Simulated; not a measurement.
# RhS2 (1T sheet): how robust is the cRPA U?, part 2 of 2

Wanted: the sensitivity and cost of U and J for RhS2 (1T sheet).

Constrained RPA on LDA, plane waves, PAW.

So far. Step 5 (Changed: smooth pair densities): On the Rh t2g shell, screening brings the on-site interaction from 15.9 eV down to U = 3.84 eV. Step 6 (Changed: accuracy high): On the Rh t2g shell, screening brings the on-site interaction from 15.9 eV down to U = 3.82 eV.

**8. Changed: PBE**

This step: constrained RPA on PBE, plane waves, PAW.

The input, input.yaml:

```yaml
crystal:
  lattice:
    - [0.0, 2.44376723, 2.44376723]
    - [2.44376723, -2.44376723, 0.0]
    - [17.09949059, 17.09949059, -17.09949059]
  atoms:
    - { symbol: Rh, position: [0.0, 0.0, 0.3192165679] }
    - { symbol: S, position: [0.3333333333, 0.6666666667, 0.3597275861] }
    - { symbol: S, position: [0.6666666667, 0.3333333333, 0.2787055497] }
  periodic: [true, true, false]
kpoints:
  mp_grid: { grid: [12, 12, 1] }
hamiltonian:
  xc: pbe
scf:
  occupations: { method: gaussian, width: 0.08 }
  n_extra_bands: 19
  max_iter: 150
  lower_state_search: "off"
output:
  crpa:
    kmesh: [6, 6, 1]
    target_bands: [v9, v1]
    projections:
      - { species: Rh, l: d, shell: 4, orbitals: [dxz, dyz, dxy] }
      - { species: S, l: p, shell: 3 }
```

Command:

```console
$ dft run input.yaml --threads 8 --pin off --max-ram 14745MiB --backend cpu --events-out ev --progress --plain --runs-dir out
```

Numbers of over 12 decimals in the logs are rounded to 6 here.

The program printed:

```text
[...]
Crystal: 3 atoms, lattice volume = 306.354 Å³
Basis set: ecut = 420 eV, 5937 PW (Γ)
Bands: 34, of which v1, the nominal top of the filled ones, is band 15 counted from 1 (14 counted from 0)
Symmetry: 12 space group operations
[...]
k-points: 19 of 144
[...]
screened: U = 3.3955 eV, U' = 2.5223 eV, J = 0.3194 eV
      screened, to within: U = 6.8e-3 eV, U' = 6.8e-3 eV, J = 7.3e-4 eV
      bare: V = 11.3324 eV, V' = 9.5886 eV, J = 0.5485 eV
    Site 2, 3P, 3 of 3 p orbitals (Wannier functions 7, 8, 9; wannier90's mr 1, 2, 3):
      screened: U = 3.3955 eV, U' = 2.5223 eV, J = 0.3194 eV
      screened, to within: U = 6.8e-3 eV, U' = 6.8e-3 eV, J = 7.3e-4 eV
      bare: V = 11.3324 eV, V' = 9.5886 eV, J = 0.5485 eV
[...]
[key lines of the parts left out:]
SCF converged after 8 iterations
Free energy (F): -8207.683920 eV
Fermi energy:    -5.951126 eV
```

Run time: 2 min. Hardware: 8 threads of Arm Neoverse V2, shared host; peak memory 2.7 GiB; 15 min of CPU time.

Numbers from this step:

```yaml
u: 3.884 eV
u_prime_inter_orbital: 2.945 eV
j: 0.4573 eV
bare_v: 16.05 eV
bare_j: 0.6383 eV
stated_bound_on_u: 0.01602 eV
u_over_bare_v: 0.2421
electrons_in_the_window: 17.00
head_of_the_constrained_inverse_dielectric_matrix: 0.5846
least_eigenvalue_of_the_projection_s_overlap: 0.2901
target_functions: 9
bands_in_the_sums: 30
width_of_the_target_bands: 6.342 eV
weight_of_the_projected_orbitals_in_the_window: 0.9542
```

On the Rh t2g shell, screening brings the on-site interaction from 16.0 eV down to U = 3.88 eV.

**9. Changed: strain +3%**

This step: constrained RPA on LDA, plane waves, PAW.

The cell differs from the one that the last finished run ended in (a 3.456 → 3.560 Å, b 3.456 → 3.560 Å).

Edit input.yaml of step 8 so:

```diff
@@ -2,4 +2,4 @@
   lattice:
-    - [0.0, 2.44376723, 2.44376723]
-    - [2.44376723, -2.44376723, 0.0]
+    - [0.0, 2.5170802469, 2.5170802469]
+    - [2.5170802469, -2.5170802469, 0.0]
     - [17.09949059, 17.09949059, -17.09949059]
@@ -13,3 +13,3 @@
 hamiltonian:
-  xc: pbe
+  xc: lda
 scf:
@@ -26 +26,8 @@
       - { species: S, l: p, shell: 3 }
+  local_orbitals:
+    kmesh: [12, 12, 1]
+    orbitals:
+      - { species: Rh, l: d, shell: 4, orbitals: [dxz, dyz, dxy] }
+      - { species: S, l: p, shell: 3 }
+    window: { bands: [v9, v1] }
+    seedname: lo
```

The program printed:

```text
[...]
Crystal: 3 atoms, lattice volume = 325.011 Å³
Basis set: ecut = 420 eV, 6273 PW (Γ)
Bands: 34, of which v1, the nominal top of the filled ones, is band 15 counted from 1 (14 counted from 0)
Symmetry: 12 space group operations
[...]
k-points: 19 of 144
[...]
screened: U = 3.2140 eV, U' = 2.3549 eV, J = 0.3042 eV
      screened, to within: U = 6.5e-3 eV, U' = 6.5e-3 eV, J = 7.1e-4 eV
      bare: V = 11.1755 eV, V' = 9.4210 eV, J = 0.5246 eV
    Site 2, 3P, 3 of 3 p orbitals (Wannier functions 7, 8, 9; wannier90's mr 1, 2, 3):
      screened: U = 3.2140 eV, U' = 2.3549 eV, J = 0.3042 eV
      screened, to within: U = 6.5e-3 eV, U' = 6.5e-3 eV, J = 7.1e-4 eV
      bare: V = 11.1755 eV, V' = 9.4210 eV, J = 0.5246 eV
[...]
[key lines of the parts left out:]
SCF converged after 8 iterations
Free energy (F): -8018.341444 eV
Fermi energy:    -6.219215 eV
```

Wall time 2.4 min (8 threads); peak memory 2.7 GiB; 18 min of CPU time.

Numbers from this step:

```
U                                                 : 3.716 eV
U prime (inter-orbital)                           : 2.785 eV
J                                                 : 0.4532 eV
bare V                                            : 15.96 eV
bare J                                            : 0.6343 eV
stated bound on U                                 : 0.01520 eV
U over bare V                                     : 0.2328
electrons in the window                           : 17
head of the constrained inverse dielectric matrix : 0.5719
least eigenvalue of the projection's overlap      : 0.2955
target functions                                  : 9
bands in the sums                                 : 30
r.m.s. miss of the model bands                    : 0.001046 eV
width of the target bands                         : 5.901 eV
weight of the projected orbitals in the window    : 0.9550
```

On the Rh t2g shell, screening brings the on-site interaction from 16.0 eV down to U = 3.72 eV.

**10. Side by side**

Times are wall times on 8 threads of Arm Neoverse V2, shared host, good to a factor of about two.

| run | bare V (eV) | U (eV) | J (eV) | bound on U (eV) | width (eV) | time |
| --- | --- | --- | --- | --- | --- | --- |
| target window | 15.95 | 3.815 | 0.453 | 0.0154 | 6.40 | 2 min |
| 9×9×1 mesh | 15.94 | 3.779 | 0.453 | 0.0144 | 6.40 | 8 min |
| 3×3×1 mesh | 16.01 | 3.944 | 0.453 | 0.0164 | 6.40 | 18 s |
| smooth pair densities | 15.95 | 3.836 | 0.465 | 0.0157 | 6.40 | 1.9 min |
| accuracy high | 15.95 | 3.816 | 0.453 | 0.0008 | 6.40 | 3.4 min |
| PBE | 16.05 | 3.884 | 0.457 | 0.0160 | 6.34 | 2 min |
| strain +3% | 15.96 | 3.716 | 0.453 | 0.0152 | 5.90 | 2.4 min |

**11. Outcome**

```
target window         : U 3.82 eV, J 0.45 eV
9×9×1 mesh            : U 3.78 eV, J 0.45 eV
3×3×1 mesh            : U 3.94 eV, J 0.45 eV
smooth pair densities : U 3.84 eV, J 0.47 eV
accuracy high         : U 3.82 eV, J 0.45 eV
PBE                   : U 3.88 eV, J 0.46 eV
strain +3%            : U 3.72 eV, J 0.45 eV
```

In words: 9×9×1 mesh moves U by −0.04 eV at 3.9 times the time. 3×3×1 mesh moves U by +0.13 eV at 0.15 times the time. Smooth pair densities moves U by +0.02 eV (within the solver's bounds, for the mean over orbitals). Accuracy high moves U by +0.001 eV (within the solver's bounds, for the mean over orbitals). PBE moves U by +0.07 eV. Strain +3% moves U by −0.10 eV. The printed bound covers the solver alone, not the mesh. The parent state is non-magnetic and the interaction static (zero frequency); U depends on the window and the orbitals, so it belongs to this model alone. A window that holds the anion p bands defines a model with explicit ligands; its U belongs to that model and is not the U of DFT+U.

[Paths, hosts, dates, memory and timing lines, banners, echoed tables and standing remarks are left out of the program output.]

[Logs are printed without paths, hosts, clocks, repeated set-up lines and the standing remarks that a program may print on its own settings, such as how far it seeks lower states.]

[Runs of the session that timed out or met a known fault of the program may be left out.]

[Hosts, paths, dates, database ids (printed as entryN), source tags and the programs' standing remarks are cut or masked in the printed files.]
